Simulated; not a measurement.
# Simulated STM of Zr(0001)-(2x1)-Cl, fcc site

Aim: Tersoff-Hamann images and vacuum spectra of Zr(0001)-(2x1)-Cl, fcc site.

Main program and level: unnamed code; plane-wave DFT, PBE, built-in PAW, in the first sound run; inputs show where later runs differ.

## Step 1: Starting point

The cell holds 9 atoms: 8 Zr and 1 Cl. Its edges and angles: a = 6.460 Å, b = 3.230 Å, c = 26.840 Å, α = 90.0°, β = 90.0°, γ = 60.0°. Vacuum lies along c.

## Step 2: Relaxation

The structure is relaxed first, because levels and dipoles at a surface follow the positions of the outer atoms.

input.yaml reads:

```yaml
crystal:
  lattice:
    - [6.46, 0.0, 0.0]
    - [1.615, 2.7972620542, 0.0]
    - [0.0, 0.0, 26.8399197407]
  atoms:
    - { symbol: Zr, position: [0.33333333, 0.66666667, 0.3166924522] }
    - { symbol: Zr, position: [0.83333333, 0.66666667, 0.3166924522] }
    - { symbol: Zr, position: [0.0, 0.0, 0.4125457567] }
    - { symbol: Zr, position: [0.5, 0.0, 0.4125457567] }
    - { symbol: Zr, position: [0.33333333, 0.66666667, 0.5083990612] }
    - { symbol: Zr, position: [0.83333333, 0.66666667, 0.5083990612] }
    - { symbol: Zr, position: [0.0, 0.0, 0.6042523658] }
    - { symbol: Zr, position: [0.5, 0.0, 0.6042523658] }
    - { symbol: Cl, position: [0.1666666667, 0.3333333333, 0.6833075478] }
kpoints:
  mp_grid: { grid: [5, 10, 1] }
hamiltonian:
  xc: pbe
scf:
  occupations: { method: fermi_dirac, width: 0.1 }
  convergence: { dr2_threshold: 1.0e-08 }
efield:
  axis: 3
  dipole_correction: true
  ramp_position: 0.97
  ramp_width: 0.06
relax:
  f_tol: 0.015
  max_steps: 90
  constraints: [{ sites: [0, 1, 2, 3] }]
output:
  write_potential: true
  write_density: true
  volumetric_format: npy
```

The run is started by

```
$ dft run input.yaml --threads 4 --pin off --max-ram 6144MiB --backend cpu --events-out ev --progress --plain --runs-dir out
```

Numbers of over 12 decimals in the logs are rounded to 6 here.

What it wrote:

```text
Engine: dft, aarch64-unknown-linux-gnu
Pseudopotentials: kind: paw
Pseudopotential: Zr, paw, valence charge 12, recommended cutoff 420 eV (normal), Zr.paw
Pseudopotential: Cl, paw, valence charge 7, recommended cutoff 420 eV (normal), Cl.paw
Functional definition: PBE
  parameter kappa = 0.804
  parameter beta = 0.066725
  exchange = pbe_x(kappa = kappa, mu = beta*pi^2/3)
  correlation = pbe_c(beta = beta)
Crystal: 9 atoms, lattice volume = 485.006 Å³
Basis set: ecut = 420 eV, 9537 PW (Γ), exchange–correlation on 90×48×360 points (8 copies of the dense FFT grid, shifted against one another)
Bands: 62, of which v1, the nominal top of the filled ones, is band 52 counted from 1 (51 counted from 0)
Symmetry: 2 space group operations
Space group: Pm (ITA 6), of the structure as read, at distance tolerance 7.9e-5 Å
k-points: 18 of 50 (time reversal used)
Non-local potential: Zr, projectors of the file, l = 0: 3, l = 1: 2, l = 2: 2, l = 3: 2
Non-local potential: Cl, projectors of the file, l = 0: 2, l = 1: 2, l = 2: 2
PAW form: soft (Blöchl's): semilocal exchange-correlation on the pseudo side does not see the compensation charge
PAW one-centre angular grid: Zr, 590 points (default); XC on 64 Gauss nodes
PAW one-centre angular grid: Cl, 110 points (default); XC on 64 Gauss nodes
Initial density: superposition of atomic densities (neutral atoms: chi_scale 0, normalization atom), corrected by the library's trained network
Initial wavefunctions: pseudopotential atomic-orbital guess
Functional: x = pbe(κ = 0.804, μ = 0.219515), c = pbe(β = 0.066725)
SCF iter   1: F=—  HF=-34549.952353 eV  |F-HF|=—  |Δ(HF+E_count)|=         —  Δρ=7.54e-3  dr2=7.57e0  ethr=1.77e-3  p=-0.058 e·Å  D=-2.18e-2 V/Å  ΔV_dip=0.58 eV  dr2_dipole=2.48e0  V_vac-E_F(+/−)=4.65/4.07 eV  ⟨swp⟩=9.2  Hψ=5080  notcnv=0
efield: sawtooth ramp at fractional position 0.9700 (set: `efield.ramp_position`, or a place that a band, a saddle search or an elastic batch's reference lends), width 0.0600; the density the first Hamiltonian is built on has a dipole p = -0.058 e·Å; the dipole correction subtracts the counter field D = -2.18e-2 V/Å, which shifts the + side's vacuum level by +0.58 eV against the − side's; the planar-averaged density in the ramp window peaks in size at 4.9e-5 e/Å³
preconditioner: auto → LDOS  [metal: Δε(μ)=0.021 eV  Ē_g=2.770 eV  σ=0.100 eV  W_gap=0.05  n_scr=62 (ndim 8)  ℏωp=10.3 eV  f_vac=0.513  D(μ)=12.68/eV (n_scr^D=66)  β→1.0]
SCF iter   2: F=—  HF=-34549.796137 eV  |F-HF|=—  |Δ(HF+E_count)|=   1.56e-1  Δρ=2.36e-3  dr2=1.64e-1  ethr=1.77e-3  p=-0.039 e·Å  D=-1.46e-2 V/Å  ΔV_dip=0.39 eV  dr2_dipole=2.30e-2  V_vac-E_F(+/−)=4.55/4.16 eV  ⟨swp⟩=2.4  Hψ=1357  notcnv=0
SCF iter   3: F=—  HF=-34549.794062 eV  |F-HF|=—  |Δ(HF+E_count)|=   2.08e-3  Δρ=5.83e-4  dr2=6.01e-3  ethr=1.59e-4  p=-0.034 e·Å  D=-1.29e-2 V/Å  ΔV_dip=0.35 eV  dr2_dipole=2.24e-4  V_vac-E_F(+/−)=4.52/4.18 eV  ⟨swp⟩=1.9  Hψ=1316  notcnv=0
SCF iter   4: F=—  HF=-34549.794431 eV  |F-HF|=—  |Δ(HF+E_count)|=   3.69e-4  Δρ=1.73e-4  dr2=4.62e-4  ethr=5.83e-6  p=-0.036 e·Å  D=-1.36e-2 V/Å  ΔV_dip=0.36 eV  dr2_dipole=7.46e-5  V_vac-E_F(+/−)=4.54/4.18 eV  ⟨swp⟩=2.2  Hψ=1613  notcnv=0
SCF iter   5: F=—  HF=-34549.794504 eV  |F-HF|=—  |Δ(HF+E_count)|=   7.20e-5  Δρ=7.97e-5  dr2=7.93e-5  ethr=4.49e-7  p=-0.035 e·Å  D=-1.32e-2 V/Å  ΔV_dip=0.35 eV  dr2_dipole=5.37e-6  V_vac-E_F(+/−)=4.53/4.18 eV  ⟨swp⟩=2.2  Hψ=1670  notcnv=0
SCF iter   6: F=—  HF=-34549.794506 eV  |F-HF|=—  |Δ(HF+E_count)|=   2.79e-6  Δρ=2.22e-5  dr2=9.06e-6  ethr=7.70e-8  p=-0.036 e·Å  D=-1.33e-2 V/Å  ΔV_dip=0.36 eV  dr2_dipole=1.54e-6  V_vac-E_F(+/−)=4.54/4.18 eV  ⟨swp⟩=2.3  Hψ=1576  notcnv=0
SCF iter   7: F=—  HF=-34549.794448 eV  |F-HF|=—  |Δ(HF+E_count)|=   5.82e-5  Δρ=9.62e-6  dr2=1.04e-6  ethr=8.80e-9  p=-0.035 e·Å  D=-1.32e-2 V/Å  ΔV_dip=0.35 eV  dr2_dipole=4.13e-8  V_vac-E_F(+/−)=4.53/4.18 eV  ⟨swp⟩=2.6  Hψ=1564  notcnv=0
SCF iter   8: F=—  HF=-34549.794448 eV  |F-HF|=—  |Δ(HF+E_count)|=   2.99e-7  Δρ=3.38e-6  dr2=4.59e-7  ethr=1.01e-9  p=-0.035 e·Å  D=-1.32e-2 V/Å  ΔV_dip=0.35 eV  dr2_dipole=9.26e-8  V_vac-E_F(+/−)=4.53/4.18 eV  ⟨swp⟩=2.3  Hψ=1655  notcnv=0
SCF iter   9: F=-34549.794448 eV  HF=-34549.794448 eV  |F-HF|=5.11e-9  |Δ(HF+E_count)|=   4.59e-8  Δρ=1.00e-6  dr2=9.98e-9  ethr=9.71e-12  p=-0.035 e·Å  D=-1.32e-2 V/Å  ΔV_dip=0.35 eV  dr2_dipole=8.54e-10  V_vac-E_F(+/−)=4.53/4.18 eV  ⟨swp⟩=9.3  Hψ=9269  notcnv=0
SCF 1 converged in 9 iterations: F = -34549.794448 eV  dr2 = 9.98e-9
  greatest PAW one-centre occupation: 0.996 electrons in one spin orbital (limit 2), on the Zr atom at site 1 (counted from 0), in its partial waves of l = 0
relax step   1: F+E_penalty+E_count = -34549.79444847 eV  Δ(F+E_penalty+E_count) = +0.000e0 eV  max|allowed force component| = 1.386e0 eV/Å  Δτ_max = 0.0000 Å  (9 SCF iters, accepted)
Initial density: handed on by an earlier stage of this run
Initial wavefunctions: those handed on with the density
SCF iter   1: F=—  HF=-34550.207066 eV  |F-HF|=—  |Δ(HF+E_count)|=         —  Δρ=6.85e-3  dr2=3.21e0  ethr=3.10e-3  p=-0.035 e·Å  D=-1.32e-2 V/Å  ΔV_dip=0.35 eV  dr2_dipole=5.33e-1  V_vac-E_F(+/−)=4.54/4.18 eV  ⟨swp⟩=4.1  Hψ=2219  notcnv=0
efield: sawtooth ramp at fractional position 0.9700 (set: `efield.ramp_position`, or a place that a band, a saddle search or an elastic batch's reference lends), width 0.0600; the density the first Hamiltonian is built on has a dipole p = -0.035 e·Å; the dipole correction subtracts the counter field D = -1.32e-2 V/Å, which shifts the + side's vacuum level by +0.35 eV against the − side's; the planar-averaged density in the ramp window peaks in size at 6.0e-7 e/Å³
preconditioner: auto → LDOS  [metal: Δε(μ)=0.010 eV  Ē_g=2.893 eV  σ=0.100 eV  W_gap=0.02  n_scr=62 (ndim 8)  ℏωp=10.3 eV  f_vac=0.517  D(μ)=12.77/eV (n_scr^D=66)  β→1.0]
SCF iter   2: F=—  HF=-34550.090104 eV  |F-HF|=—  |Δ(HF+E_count)|=   1.17e-1  Δρ=3.41e-3  dr2=1.72e-1  ethr=3.10e-3  p=0.024 e·Å  D=8.78e-3 V/Å  ΔV_dip=-0.24 eV  dr2_dipole=6.22e-2  V_vac-E_F(+/−)=3.96/4.20 eV  ⟨swp⟩=2.0  Hψ=1662  notcnv=0
SCF iter   3: F=—  HF=-34550.083359 eV  |F-HF|=—  |Δ(HF+E_count)|=   6.75e-3  Δρ=2.50e-3  dr2=7.72e-2  ethr=1.67e-4  p=-0.011 e·Å  D=-3.98e-3 V/Å  ΔV_dip=0.11 eV  dr2_dipole=1.14e-3  V_vac-E_F(+/−)=4.29/4.18 eV  ⟨swp⟩=2.1  Hψ=1593  notcnv=0
SCF iter   4: F=—  HF=-34550.067349 eV  |F-HF|=—  |Δ(HF+E_count)|=   1.60e-2  Δρ=3.02e-4  dr2=2.12e-3  ethr=7.50e-5  p=0.005 e·Å  D=1.98e-3 V/Å  ΔV_dip=-0.05 eV  dr2_dipole=1.05e-3  V_vac-E_F(+/−)=4.13/4.18 eV  ⟨swp⟩=2.0  Hψ=1624  notcnv=0
[...]
SCF iter   5: F=—  HF=-34550.094321 eV  |F-HF|=—  |Δ(HF+E_count)|=   7.32e-6  Δρ=4.09e-5  dr2=1.64e-5  ethr=8.36e-8  p=0.011 e·Å  D=3.94e-3 V/Å  ΔV_dip=-0.11 eV  dr2_dipole=2.30e-6  V_vac-E_F(+/−)=4.07/4.17 eV  ⟨swp⟩=2.1  Hψ=1993  notcnv=0
SCF iter   6: F=—  HF=-34550.094258 eV  |F-HF|=—  |Δ(HF+E_count)|=   6.30e-5  Δρ=1.16e-5  dr2=1.08e-6  ethr=3.02e-9  p=0.011 e·Å  D=3.96e-3 V/Å  ΔV_dip=-0.11 eV  dr2_dipole=2.85e-9  V_vac-E_F(+/−)=4.07/4.17 eV  ⟨swp⟩=3.1  Hψ=2373  notcnv=0
SCF iter   7: F=—  HF=-34550.094259 eV  |F-HF|=—  |Δ(HF+E_count)|=   8.87e-7  Δρ=3.83e-6  dr2=1.56e-7  ethr=1.99e-10  p=0.011 e·Å  D=3.95e-3 V/Å  ΔV_dip=-0.11 eV  dr2_dipole=1.10e-8  V_vac-E_F(+/−)=4.07/4.18 eV  ⟨swp⟩=3.3  Hψ=2563  notcnv=0
SCF iter   8: F=—  HF=-34550.094259 eV  |F-HF|=—  |Δ(HF+E_count)|=   6.19e-8  Δρ=1.40e-6  dr2=2.20e-8  ethr=2.87e-11  p=0.011 e·Å  D=3.95e-3 V/Å  ΔV_dip=-0.11 eV  dr2_dipole=5.22e-9  V_vac-E_F(+/−)=4.07/4.18 eV  ⟨swp⟩=3.4  Hψ=2940  notcnv=0
SCF iter   9: F=-34550.094259 eV  HF=-34550.094259 eV  |F-HF|=4.22e-9  |Δ(HF+E_count)|=   1.76e-8  Δρ=4.72e-7  dr2=2.58e-9  ethr=1.84e-12  p=0.011 e·Å  D=3.95e-3 V/Å  ΔV_dip=-0.11 eV  dr2_dipole=4.18e-11  V_vac-E_F(+/−)=4.07/4.18 eV  ⟨swp⟩=9.3  Hψ=7529  notcnv=0
SCF 3 converged in 9 iterations: F = -34550.094259 eV  dr2 = 2.58e-9
relax step   3: F+E_penalty+E_count = -34550.09425865 eV  Δ(F+E_penalty+E_count) = -2.699e-2 eV  max|allowed force component| = 9.386e-2 eV/Å  Δτ_max = 0.1416 Å  (9 SCF iters, accepted)
[...]
relax step   4: F+E_penalty+E_count = -34550.09743059 eV  Δ(F+E_penalty+E_count) = -3.172e-3 eV  max|allowed force component| = 5.051e-2 eV/Å  Δτ_max = 0.0332 Å  (8 SCF iters, accepted)
SCF iter   1: F=—  HF=-34550.098072 eV  |F-HF|=—  |Δ(HF+E_count)|=         —  Δρ=2.86e-4  dr2=3.19e-3  ethr=3.30e-5  p=0.010 e·Å  D=3.55e-3 V/Å  ΔV_dip=-0.10 eV  dr2_dipole=7.54e-4  V_vac-E_F(+/−)=4.08/4.17 eV  ⟨swp⟩=2.0  Hψ=1820  notcnv=0
efield: sawtooth ramp at fractional position 0.9700 (set: `efield.ramp_position`, or a place that a band, a saddle search or an elastic batch's reference lends), width 0.0600; the density the first Hamiltonian is built on has a dipole p = 0.010 e·Å; the dipole correction subtracts the counter field D = 3.55e-3 V/Å, which shifts the + side's vacuum level by -0.10 eV against the − side's; the planar-averaged density in the ramp window peaks in size at 6.3e-7 e/Å³
preconditioner: auto → LDOS  [metal: Δε(μ)=0.019 eV  Ē_g=2.972 eV  σ=0.100 eV  W_gap=0.05  n_scr=62 (ndim 8)  ℏωp=10.3 eV  f_vac=0.519  D(μ)=12.31/eV (n_scr^D=62)  β→1.0]
SCF iter   2: F=—  HF=-34550.097954 eV  |F-HF|=—  |Δ(HF+E_count)|=   1.18e-4  Δρ=1.62e-4  dr2=3.98e-4  ethr=3.10e-6  p=0.008 e·Å  D=2.89e-3 V/Å  ΔV_dip=-0.08 eV  dr2_dipole=1.04e-5  V_vac-E_F(+/−)=4.10/4.17 eV  ⟨swp⟩=2.0  Hψ=1491  notcnv=0
SCF iter   3: F=—  HF=-34550.097909 eV  |F-HF|=—  |Δ(HF+E_count)|=   4.52e-5  Δρ=6.18e-5  dr2=4.75e-5  ethr=3.86e-7  p=0.009 e·Å  D=3.27e-3 V/Å  ΔV_dip=-0.09 eV  dr2_dipole=4.64e-6  V_vac-E_F(+/−)=4.09/4.17 eV  ⟨swp⟩=2.0  Hψ=1905  notcnv=0
SCF iter   4: F=—  HF=-34550.097912 eV  |F-HF|=—  |Δ(HF+E_count)|=   3.05e-6  Δρ=1.12e-5  dr2=7.38e-7  ethr=4.62e-8  p=0.008 e·Å  D=3.16e-3 V/Å  ΔV_dip=-0.08 eV  dr2_dipole=7.36e-9  V_vac-E_F(+/−)=4.09/4.17 eV  ⟨swp⟩=2.6  Hψ=1709  notcnv=0
SCF iter   5: F=—  HF=-34550.097854 eV  |F-HF|=—  |Δ(HF+E_count)|=   5.76e-5  Δρ=4.75e-6  dr2=2.24e-7  ethr=7.17e-10  p=0.008 e·Å  D=3.17e-3 V/Å  ΔV_dip=-0.08 eV  dr2_dipole=7.75e-9  V_vac-E_F(+/−)=4.09/4.17 eV  ⟨swp⟩=3.0  Hψ=2147  notcnv=0
SCF iter   6: F=—  HF=-34550.097854 eV  |F-HF|=—  |Δ(HF+E_count)|=   9.82e-8  Δρ=1.62e-6  dr2=2.27e-8  ethr=2.18e-10  p=0.008 e·Å  D=3.16e-3 V/Å  ΔV_dip=-0.08 eV  dr2_dipole=2.46e-9  V_vac-E_F(+/−)=4.09/4.17 eV  ⟨swp⟩=2.0  Hψ=1483  notcnv=0
SCF iter   7: F=-34550.097854 eV  HF=-34550.097854 eV  |F-HF|=5.09e-10  |Δ(HF+E_count)|=   1.94e-8  Δρ=4.01e-7  dr2=1.56e-9  ethr=9.71e-12  p=0.008 e·Å  D=3.16e-3 V/Å  ΔV_dip=-0.08 eV  dr2_dipole=1.31e-10  V_vac-E_F(+/−)=4.09/4.17 eV  ⟨swp⟩=9.3  Hψ=7807  notcnv=0
SCF 5 converged in 7 iterations: F = -34550.097854 eV  dr2 = 1.56e-9
relax step   5: F+E_penalty+E_count = -34550.09785418 eV  Δ(F+E_penalty+E_count) = -4.236e-4 eV  max|allowed force component| = 1.168e-2 eV/Å  Δτ_max = 0.0125 Å  (7 SCF iters, accepted)
NSCF: frozen V_eff on 18 k-points
the search or the solves at the SCF's close seem to have found levels that the self-consistency loop had missed (the run counts 1). By its estimate they hold 4.19e-8 electrons. The energies and the density leave them out; if the run goes on with those levels, later outputs use occupations computed again with them
SCF converged after 7 iterations
Free energy (F): -34550.097854 eV
Harris-Foulkes:  -34550.097854 eV  (|F-HF|=5.09e-10)
Internal energy: -34549.697680 eV  (E = F + TS)
E sigma→0 (E₀):  -34549.897767 eV
Entropy (-TS):   -0.400174 eV (-44.464 meV/atom)
Fermi energy:    3.363035 eV
Dipole field:    D = 0.003172 V/Å  (p = 0.008503 e·Å, saw-weighted, corrected)
Work function:   Φ+ = 4.0895 eV   Φ− = 4.1747 eV
Levels:          The Fermi level and band energies are counted from a zero that moves with the ramp; work functions are not
--- Per-component energies (eV) ---
  E_band       = -1834.944136
  E_kinetic    = 2817.368345
  E_local      = -88712.159940  (includes V_loc(G=0)·N_el)
  E_nonlocal   = 674.349432
  E_hartree    = 42834.610773
  E_xc         = -1395.171183
  E_vxc        = -1642.441530  (∫ρ·V_xc dr)
  E_paw        = -24292.435887  (= ΣΔE_a)
  E_vpaw       = -641.495265  (= ΣTr[D̂ρ^β])
  E_aug_tail   = 0.000287  (compensation charges beyond the density's cutoff)
  E_efield     = 0.000013  (sawtooth field / dipole correction)
  E_vefield    = 0.214049  (∫n·V_field dr)
  E_ewald      = 33523.740481
  E_smearing   = -0.400174  (= −TS)
  E_closure    = 0.000000  (closes the sum)
  Σ components = -34550.097854   (vs F -34550.097854, Δ=0.00e0)
--- Forces (eV/Å), atoms counted from 1 ---
  atom   1  Zr     0.00413734    -0.00238870     0.48967471
  atom   2  Zr    -0.00128971     0.00074461     0.40650348
  atom   3  Zr     0.05173662    -0.02987015    -0.51425927
  atom   4  Zr    -0.05282622     0.03049923    -0.38282813
  atom   5  Zr    -0.00470219     0.00271481    -0.00227312
  atom   6  Zr     0.00193155    -0.00111518     0.00496100
  atom   7  Zr    -0.00509869     0.00294373    -0.01168051
  atom   8  Zr     0.00539126    -0.00311264     0.00079219
  atom   9  Cl     0.00071441    -0.00041246     0.00910533
  max |Σ_I F_I| component: 5.64e-6 eV/Å
--- Band table (eV; the first three rows and the last of 18) ---
  k-point 0: bands = [... 48 lower, 3.4106, 3.6620, 3.9094, 4.0220, 4.1692, 4.1748, 4.2240, 4.2356, ... 6 higher]
  k-point 1: bands = [... 48 lower, 3.3464, 3.5743, 3.6450, 3.6984, 3.8685, 3.9371, 4.1112, 4.2830, ... 6 higher]
  k-point 2: bands = [... 48 lower, 2.9488, 3.0541, 3.2077, 3.3443, 3.4239, 3.5752, 3.7233, 3.7959, ... 6 higher]
  k-point 17: bands = [... 48 lower, 2.7056, 2.7371, 2.9756, 3.0824, 3.2227, 3.5681, 3.7450, 3.9750, ... 6 higher]
--- Relaxed structure (5 steps of the walk, 5 accepted, 0 SCFs on fresh bases) ---
  F+E_penalty+E_count = -34550.09785418 eV   max|allowed force component| = 1.168e-2 eV/Å
  atoms:
    - { symbol: Zr, position: [0.333333, 0.66666667, 0.3166924522] }
    - { symbol: Zr, position: [0.833333, 0.666667, 0.3166924522] }
    - { symbol: Zr, position: [0.0, 0.0, 0.4125457567] }
    - { symbol: Zr, position: [0.500000, 0.0, 0.4125457567] }
    - { symbol: Zr, position: [0.329439, 0.670561, 0.514013] }
    - { symbol: Zr, position: [0.836473, 0.663527, 0.509397] }
    - { symbol: Zr, position: [-0.014260, 0.014260, 0.604612] }
    - { symbol: Zr, position: [0.514158, -0.014158, 0.603651] }
    - { symbol: Cl, position: [0.180575, 0.319425, 0.672102] }
```

Wall time 2.2 min (4 threads of Arm Neoverse N1, shared host); peak memory 1.2 GiB.

This run has no spin polarisation although its electron count is odd.

The steps of the relaxation:

| step | energy less that of the first step (eV) | largest force component (eV/Å) |
| --- | --- | --- |
| 1 | 0.0000 | 1.3857 |
| 2 | -0.2728 | 0.3065 |
| 3 | -0.2998 | 0.0939 |
| 4 | -0.3030 | 0.0505 |
| 5 | -0.3034 | 0.0117 |

The run keeps the 2 symmetry operations that it works with, so distortions that break them were not tested.

The atoms that moved most (Å):

| atom | dx | dy | dz | length |
| --- | --- | --- | --- | --- |
| Cl9 | 0.067 | -0.039 | -0.301 | 0.311 |
| Zr5 | -0.019 | 0.011 | 0.151 | 0.152 |
| Zr8 | 0.069 | -0.040 | -0.016 | 0.081 |
| Zr7 | -0.069 | 0.040 | 0.010 | 0.080 |
| Zr6 | 0.015 | -0.009 | 0.027 | 0.032 |

Final coordinates:

```cif
data_structure
_symmetry_space_group_name_H-M 'P 1'
_symmetry_Int_Tables_number 1
_cell_length_a 6.4600
_cell_length_b 3.2300
_cell_length_c 26.8399
_cell_angle_alpha 90.000
_cell_angle_beta 90.000
_cell_angle_gamma 60.000
_cell_volume 485.01
loop_
_atom_site_label
_atom_site_type_symbol
_atom_site_fract_x
_atom_site_fract_y
_atom_site_fract_z
_atom_site_occupancy
Zr1 Zr 0.33333 0.66667 0.31669 1
Zr2 Zr 0.83333 0.66667 0.31669 1
Zr3 Zr 0.00000 0.00000 0.41255 1
Zr4 Zr 0.50000 0.00000 0.41255 1
Zr5 Zr 0.32944 0.67056 0.51401 1
Zr6 Zr 0.83647 0.66353 0.50940 1
Zr7 Zr 0.98574 0.01426 0.60461 1
Zr8 Zr 0.51416 0.98584 0.60365 1
Cl9 Cl 0.18057 0.31943 0.67210 1
```

Numbers from this step:

```yaml
energy_at_zero_smearing: -34549.8978 eV
work_function_upper_face: 4.090 eV
work_function_lower_face: 4.175 eV
dipole_along_the_normal: 0.008503 e·Å
step_between_the_vacuum_levels: -0.08514 eV
```

The relaxation took 5 steps and lowered the energy by 0.30 eV; the largest force on the free atoms ends at 0.012 eV/Å.

The work function of the upper face is 4.09 eV.

[end of part 1 of 3]

[Logs are printed without paths, hosts, clocks, repeated set-up lines and the standing remarks that a program may print on its own settings, such as how far it seeks lower states.]

[Hosts, paths, dates, database ids (printed as entryN), source tags and the programs' standing remarks are cut or masked in the printed files.]
